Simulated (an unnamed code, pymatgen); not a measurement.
## Powder pattern of KLiIBr

```cif
data_sample
_cell_length_a 4.39446
_cell_length_b 4.39446
_cell_length_c 6.63247
_cell_angle_alpha 90.0000
_cell_angle_beta 90.0000
_cell_angle_gamma 90.0000
_space_group_name_H-M_alt 'P4/mmm'
_space_group_IT_number 123
loop_
_space_group_symop_operation_xyz
  'x,y,z'
  '-x,-y,-z'
  '-y,x,z'
  'y,-x,-z'
  '-x,-y,z'
  'x,y,-z'
  'y,-x,z'
  '-y,x,-z'
  'x,-y,-z'
  '-x,y,z'
  '-y,-x,-z'
  'y,x,z'
  '-x,y,-z'
  'x,-y,z'
  'y,x,-z'
  '-y,-x,z'
loop_
_atom_site_label
_atom_site_type_symbol
_atom_site_fract_x
_atom_site_fract_y
_atom_site_fract_z
_atom_site_occupancy
  I1 I 0.500000 0.500000 0.000000 1
  Br1 Br 0.000000 0.000000 0.500000 1
  K1 K 0.500000 0.500000 0.500000 1
  Li1 Li 0.000000 0.000000 0.000000 1
```

A made-up structure: cell and coordinates come from a PBEsol relaxation of a made-up starting structure.

Q: Which lines appear with X-rays of λ = 1.269 Å between 0° and 65°, and how strong are they (lines of intensity 0.5 or more; no thermal factor)?

```
2θ (°)   d (Å)      I  hkl
16.603  4.3945   19.2  100
19.948  3.6633  100.0  101
22.061  3.3162   49.0  002
23.565  3.1074   82.6  110
27.737  2.6471   10.3  102
32.500  2.2675   68.4  112
33.569  2.1972   31.2  200
37.480  1.9750   19.0  103
37.672  1.9653    4.2  210
39.356  1.8843   33.1  211
40.535  1.8317   35.7  202
44.085  1.6907    5.2  212
44.997  1.6581    6.5  004
48.207  1.5537   10.4  220
48.284  1.5514    1.9  104
51.186  1.4688   15.1  213
51.336  1.4648    0.8  300
51.410  1.4629   17.0  114
52.667  1.4304    6.9  301
53.614  1.4069   14.9  222
54.335  1.3897   14.2  310
56.528  1.3399    1.1  302
57.292  1.3235   12.0  204
59.347  1.2817   21.4  312
59.953  1.2699    4.7  105
60.088  1.2673    1.9  214
62.612  1.2211    4.1  303
62.744  1.2188    0.8  320
63.918  1.1987    7.7  321
```

The strongest lines are 101 at 19.95°, 110 at 23.57° and 112 at 32.50°. Calculated with pymatgen: kinematic powder X-ray diffraction, neutral independent atoms without anomalous dispersion, Lorentz-polarisation factor of an unpolarised beam without monochromator.

Intensity goes as |F|² × multiplicity × Lorentz-polarisation factor, with F = Σ f exp(−B s²) × Σ exp 2πi(hx + ky + lz) over the elements, s = sin θ/λ (f in electrons):

| hkl | s (Å⁻¹) | I: f·T × phase sum | Br: f·T × phase sum | K: f·T × phase sum | Li: f·T × phase sum | abs F | m | LP | I |
| --- | --- | --- | --- | --- | --- | --- | --- | --- | --- |
| 101 | 0.136 | 46.64 × (-1.00) | 30.74 × (-1.00) | 15.67 × (1.00) | 1.97 × (1.00) | 59.7 | 8 | 63.8 | 100.0 |
| 202 | 0.273 | 38.07 × (1.00) | 24.80 × (1.00) | 11.66 × (1.00) | 1.58 × (1.00) | 76.1 | 8 | 14.0 | 35.7 |
| 100 | 0.114 | 48.21 × (-1.00) | 31.82 × (1.00) | 16.34 × (-1.00) | 2.11 × (1.00) | 30.6 | 4 | 93.0 | 19.2 |

For 101, |F| is 63 % of what all atoms in phase would give; for 100 it is 31 %.

Measured cost of the runs behind these results (KLiIBr), all on 4 threads of Arm Neoverse V1, shared host:

| program | run | level | atoms | k-mesh | cutoff | wall time |
| --- | --- | --- | --- | --- | --- | --- |
| pymatgen | X-ray powder pattern | – | – | – | – | 1.6 s |
| unnamed code | cell relaxation | PBEsol | 4 | 6×6×4 | 420 eV | 6.3 s |

[Logs are printed without paths, hosts, clocks, repeated set-up lines and the standing remarks that a program may print on its own settings, such as how far it seeks lower states.]

[A formula made up here can match a known compound.]
